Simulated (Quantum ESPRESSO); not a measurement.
# Magnetic state of CaCu2O3 from several starts

Does CaCu2O3 prefer parallel or opposed moments?

Main program and level: Quantum ESPRESSO 7.5; PBEsol; plane waves with GBRV 1.5 PBEsol potentials, no spin-orbit coupling.

### 1. Set-up

It takes space group Pmmn (No. 59, orthorhombic). The conventional cell has a = 4.110 Å, b = 9.850 Å, c = 3.470 Å, α = 90.00°, β = 90.00°, γ = 90.00°. Nearest to Ca lie 6 O at 2.22 to 2.49 Å. Nearest to Cu lie 4 O at 1.87 to 2.06 Å. Nearest to O lie 3 Cu at 1.88 to 2.06 Å and 2 Ca at 2.35 to 2.49 Å. Nearest to O lie 2 Cu at 1.87 Å and 2 Ca at 2.22 Å. Farther neighbours and most contacts between anions are not listed.

The cell comes from the Crystallography Open Database.

### 2. Run 1, typed as ferro ++++

The signs are those of the starting moments on the seeded atoms, the atoms that are given a moment.

Contents of pw.in:

```
&CONTROL
  calculation = 'scf'
  prefix = 'pwscf'
  outdir = './tmp'
  pseudo_dir = './pseudo'
  disk_io = 'nowf'
/
&SYSTEM
  ibrav = 0
  celldm(1) = 8
  nat = 12
  ntyp = 3
  ecutwfc = 40
  ecutrho = 280
  nbnd = 85
  occupations = 'smearing'
  smearing = 'fd'
  degauss = 0.00367493
  nspin = 2
  starting_magnetization(1) = 0
  starting_magnetization(2) = 0.0526
  starting_magnetization(3) = 0
/
&ELECTRONS
  conv_thr = 2.4d-08
  electron_maxstep = 150
  mixing_beta = 0.3
/
ATOMIC_SPECIES
Ca     40.0780 ca_pbesol_v1.uspp.F.UPF
Cu     63.5460 cu_pbesol_v1.2.uspp.F.UPF
O      15.9990 o_pbesol_v1.2.uspp.F.UPF
CELL_PARAMETERS alat
   0.9708467965265    0.0000000000000    0.0000000000000
   0.0000000000000    2.3267252909455    0.0000000000000
   0.0000000000000    0.0000000000000    0.8196687065564
ATOMIC_POSITIONS crystal
Ca      0.0000000000    0.0000000000    0.6567000000
Ca      0.5000000000    0.5000000000    0.3433000000
Cu      0.5000000000    0.8340000000    0.1534000000
Cu      0.5000000000    0.1660000000    0.1534000000
Cu      0.0000000000    0.3340000000    0.8466000000
Cu      0.0000000000    0.6660000000    0.8466000000
O       0.0000000000    0.8290000000    0.1290000000
O       0.0000000000    0.1710000000    0.1290000000
O       0.5000000000    0.3290000000    0.8710000000
O       0.5000000000    0.6710000000    0.8710000000
O       0.5000000000    0.0000000000    0.4150000000
O       0.0000000000    0.5000000000    0.5850000000
K_POINTS automatic
6 2 6 0 0 0
```

Started as:

```bash
> OMP_NUM_THREADS=1 mpirun -n 4 pw.x -nk 4 -in pw.in > pw.out
```

Log:

```text
Program PWSCF v.7.5 starts

     Message from routine setup:
     using ibrav=0 with symmetry is DISCOURAGED, use correct ibrav instead

     K-points division:     npool     =       4
     Subspace diagonalization in iterative solution of the eigenvalue problem:

     G-vector sticks info
     --------------------
     sticks:   dense  smooth     PW     G-vecs:    dense   smooth      PW
     Sum        3223    1841    561                75041    32451    5475

     Using Slab Decomposition

     bravais-lattice index     =            0
     lattice parameter (alat)  =       8.0000  a.u.
     unit-cell volume          =     947.9908 (a.u.)^3
     number of atoms/cell      =           12
     number of atomic types    =            3
     number of electrons       =       132.00
     number of Kohn-Sham states=           85
     kinetic-energy cutoff     =      40.0000  Ry
     charge density cutoff     =     280.0000  Ry
     scf convergence threshold =      2.4E-08
     mixing beta               =       0.3000
     number of iterations used =            8  plain     mixing
     Exchange-correlation= SLA  PW   PSX  PSC
                           (   1   4  10   8   0   0   0)

     celldm(1)=   8.000000  celldm(2)=   0.000000  celldm(3)=   0.000000
     celldm(4)=   0.000000  celldm(5)=   0.000000  celldm(6)=   0.000000

     crystal axes: (cart. coord. in units of alat)
               a(1) = (   0.970847   0.000000   0.000000 )
               a(2) = (   0.000000   2.326725   0.000000 )
               a(3) = (   0.000000   0.000000   0.819669 )

     reciprocal axes: (cart. coord. in units 2 pi/alat)
               b(1) = (  1.030029  0.000000  0.000000 )
               b(2) = (  0.000000  0.429789  0.000000 )
               b(3) = (  0.000000  0.000000  1.220005 )

     PseudoPot. # 1 for Ca read from file:
     ca_pbesol_v1.uspp.F.UPF
     Pseudo is Ultrasoft + core correction, Zval = 10.0
     Generated by new atomic code, or converted to UPF format
     Using radial grid of  845 points,  6 beta functions with:
                l(1) =   0
                l(2) =   0
                l(3) =   1
                l(4) =   1
                l(5) =   2
                l(6) =   2
     Q(r) pseudized with  8 coefficients,  rinner =    1.500   1.500   1.500
                                                       1.500   1.500

     PseudoPot. # 2 for Cu read from file:
     cu_pbesol_v1.2.uspp.F.UPF
     Pseudo is Ultrasoft + core correction, Zval = 19.0
     Generated by new atomic code, or converted to UPF format
     Using radial grid of  867 points,  6 beta functions with:
                l(1) =   0
                l(2) =   0
                l(3) =   1
                l(4) =   1
                l(5) =   2
                l(6) =   2
     Q(r) pseudized with  8 coefficients,  rinner =    1.150   1.150   1.150
                                                       1.150   1.150

     PseudoPot. # 3 for O  read from file:
     o_pbesol_v1.2.uspp.F.UPF
     Pseudo is Ultrasoft + core correction, Zval =  6.0
     Generated by new atomic code, or converted to UPF format
     Using radial grid of  737 points,  5 beta functions with:
                l(1) =   0
                l(2) =   0
                l(3) =   1
                l(4) =   1
                l(5) =   2
     Q(r) pseudized with  8 coefficients,  rinner =    0.900   0.900   0.900
                                                       0.900   0.900

     atomic species   valence    mass     pseudopotential
     Ca               10.00    40.07800     Ca( 1.00)
     Cu               19.00    63.54600     Cu( 1.00)
     O                 6.00    15.99900     O ( 1.00)

     Starting magnetic structure
     atomic species   magnetization
     Ca              0.000
     Cu              0.053
     O               0.000

      8 Sym. Ops., with inversion, found ( 4 have fractional translation)

   Cartesian axes

     site n.     atom                  positions (alat units)
         1        Ca     tau(   1) = (   0.0000000   0.0000000   0.5382764  )
         2        Ca     tau(   2) = (   0.4854234   1.1633626   0.2813923  )
         3        Cu     tau(   3) = (   0.4854234   1.9404889   0.1257372  )
         4        Cu     tau(   4) = (   0.4854234   0.3862364   0.1257372  )
         5        Cu     tau(   5) = (   0.0000000   0.7771262   0.6939315  )
         6        Cu     tau(   6) = (   0.0000000   1.5495990   0.6939315  )
         7        O      tau(   7) = (   0.0000000   1.9288553   0.1057373  )
         8        O      tau(   8) = (   0.0000000   0.3978700   0.1057373  )
         9        O      tau(   9) = (   0.4854234   0.7654926   0.7139314  )
        10        O      tau(  10) = (   0.4854234   1.5612327   0.7139314  )
        11        O      tau(  11) = (   0.4854234   0.0000000   0.3401625  )
        12        O      tau(  12) = (   0.0000000   1.1633626   0.4795062  )

     number of k points=    32  Fermi-Dirac smearing, width (Ry)=  0.0037
                       cart. coord. in units 2pi/alat
        k(    1) = (   0.0000000   0.0000000   0.0000000), wk =   0.0138889
        k(    2) = (   0.0000000   0.0000000   0.2033342), wk =   0.0277778
        k(    3) = (   0.0000000   0.0000000   0.4066684), wk =   0.0277778
        k(    4) = (   0.0000000   0.0000000  -0.6100025), wk =   0.0138889
        k(    5) = (   0.0000000  -0.2148943   0.0000000), wk =   0.0138889
        [... 27 further k-points ...]

     Dense  grid:    75041 G-vectors     FFT dimensions: (  48, 100,  36)

     Smooth grid:    32451 G-vectors     FFT dimensions: (  32,  80,  27)

     Check: negative core charge=   -0.000003
     Generating pointlists ...
     new r_m :   0.2163 (alat units)  1.7302 (a.u.) for type    1
     new r_m :   0.1822 (alat units)  1.4578 (a.u.) for type    2
     new r_m :   0.1822 (alat units)  1.4578 (a.u.) for type    3

     Initial potential from superposition of free atoms

     starting charge     127.9896, renormalised to     132.0000
     Starting wfcs are   96 randomized atomic wfcs

     Self-consistent Calculation

     iteration #  1     ecut=    40.00 Ry     beta= 0.30
     Davidson diagonalization with overlap
     ethr =  1.00E-02,  avg # of iterations =  2.4

     total energy              =   -1956.58618678 Ry
     estimated scf accuracy    <       3.31356733 Ry

     total magnetization       =     1.64 Bohr mag/cell
     absolute magnetization    =     1.99 Bohr mag/cell

     iteration #  2     ecut=    40.00 Ry     beta= 0.30
     Davidson diagonalization with overlap
     ethr =  2.51E-03,  avg # of iterations =  2.2

     total energy              =   -1957.32140361 Ry
     estimated scf accuracy    <       1.05773982 Ry

     total magnetization       =     0.72 Bohr mag/cell
     absolute magnetization    =     0.90 Bohr mag/cell

     iteration #  3     ecut=    40.00 Ry     beta= 0.30
     Davidson diagonalization with overlap
     ethr =  8.01E-04,  avg # of iterations =  1.1

     total energy              =   -1957.42642675 Ry
     estimated scf accuracy    <       0.12449445 Ry

     total magnetization       =     0.70 Bohr mag/cell
     absolute magnetization    =     0.90 Bohr mag/cell

     [... further iterations left out ...]

     iteration # 10     ecut=    40.00 Ry     beta= 0.30
     Davidson diagonalization with overlap
     ethr =  1.27E-08,  avg # of iterations =  2.7

     total energy              =   -1957.44952247 Ry
     estimated scf accuracy    <       0.00000168 Ry

     total magnetization       =     0.00 Bohr mag/cell
     absolute magnetization    =     0.01 Bohr mag/cell

     iteration # 11     ecut=    40.00 Ry     beta= 0.30
     Davidson diagonalization with overlap
     ethr =  1.27E-09,  avg # of iterations =  2.3

     total energy              =   -1957.44952314 Ry
     estimated scf accuracy    <       0.00000044 Ry

     total magnetization       =     0.00 Bohr mag/cell
     absolute magnetization    =     0.01 Bohr mag/cell

     iteration # 12     ecut=    40.00 Ry     beta= 0.30
     Davidson diagonalization with overlap
     ethr =  3.36E-10,  avg # of iterations =  2.6

     total energy              =   -1957.44952343 Ry
     estimated scf accuracy    <       0.00000017 Ry

     total magnetization       =     0.00 Bohr mag/cell
     absolute magnetization    =     0.00 Bohr mag/cell

     iteration # 13     ecut=    40.00 Ry     beta= 0.30
     Davidson diagonalization with overlap
     ethr =  1.32E-10,  avg # of iterations =  2.0

     Magnetic moment per site  (integrated on atomic sphere of radius R)
     atom   1 (R=0.216)  charge=  7.4127  magn= -0.0000
     atom   2 (R=0.216)  charge=  7.4127  magn= -0.0000
     atom   3 (R=0.182)  charge= 16.2201  magn=  0.0000
     atom   4 (R=0.182)  charge= 16.2201  magn=  0.0000
     atom   5 (R=0.182)  charge= 16.2201  magn=  0.0000
     atom   6 (R=0.182)  charge= 16.2201  magn=  0.0000
     atom   7 (R=0.182)  charge=  5.0987  magn=  0.0001
     atom   8 (R=0.182)  charge=  5.0987  magn=  0.0001
     atom   9 (R=0.182)  charge=  5.0987  magn=  0.0001
     atom  10 (R=0.182)  charge=  5.0987  magn=  0.0001
     atom  11 (R=0.182)  charge=  5.1654  magn=  0.0001
     atom  12 (R=0.182)  charge=  5.1654  magn=  0.0001

     End of self-consistent calculation

     [... lines left out ...]
     the Fermi energy is    10.1182 ev

!    total energy              =   -1957.44952358 Ry
     estimated scf accuracy    <       0.00000002 Ry
     smearing contrib. (-TS)   =      -0.00108722 Ry
     internal energy E=F+TS    =   -1957.44843636 Ry

     The total energy is F=E-TS. E is the sum of the following terms:
     one-electron contribution =   -1463.87909233 Ry
     hartree contribution      =     796.67086192 Ry
     xc contribution           =    -220.33966990 Ry
     ewald contribution        =   -1069.90053606 Ry

     total magnetization       =     0.00 Bohr mag/cell
     absolute magnetization    =     0.00 Bohr mag/cell

     convergence has been achieved in  13 iterations

=------------------------------------------------------------------------------=
   JOB DONE.
=------------------------------------------------------------------------------=
```

Run time: 1.9 min. Hardware: 4 MPI ranks of Intel Xeon 6975P-C (Granite Rapids), shared host; peak memory 1.1 GiB.

Spin moment in the atom's sphere by atom:

```csv
atom,spin moment in the atom's sphere (μB)
Ca1,0.0000
Ca2,0.0000
Cu3,0.0000
Cu4,0.0000
Cu5,0.0000
Cu6,0.0000
O7,0.0001
O8,0.0001
O9,0.0001
O10,0.0001
O11,0.0001
O12,0.0001
```

Read from the output:

| Quantity | Value |
| --- | --- |
| smearing term TS | 0.01479 eV |
| magnetization | 0 μB |
| absolute magnetization | 0 μB |
| final state | non-magnetic |

[end of part 1 of 2]

[Logs and program files are shortened in this print: banners, set-up blocks, solver, clock and traceback lines can be left out without a mark of their own.]

[Logs are printed without paths, hosts, clocks, repeated set-up lines and the standing remarks that a program may print on its own settings, such as how far it seeks lower states.]

[Hosts, paths, dates, database ids (printed as entryN), source tags and the programs' standing remarks are cut or masked in the printed files.]

[Where a cell is said to come from a database of computed structures, the database is the Materials Project.]
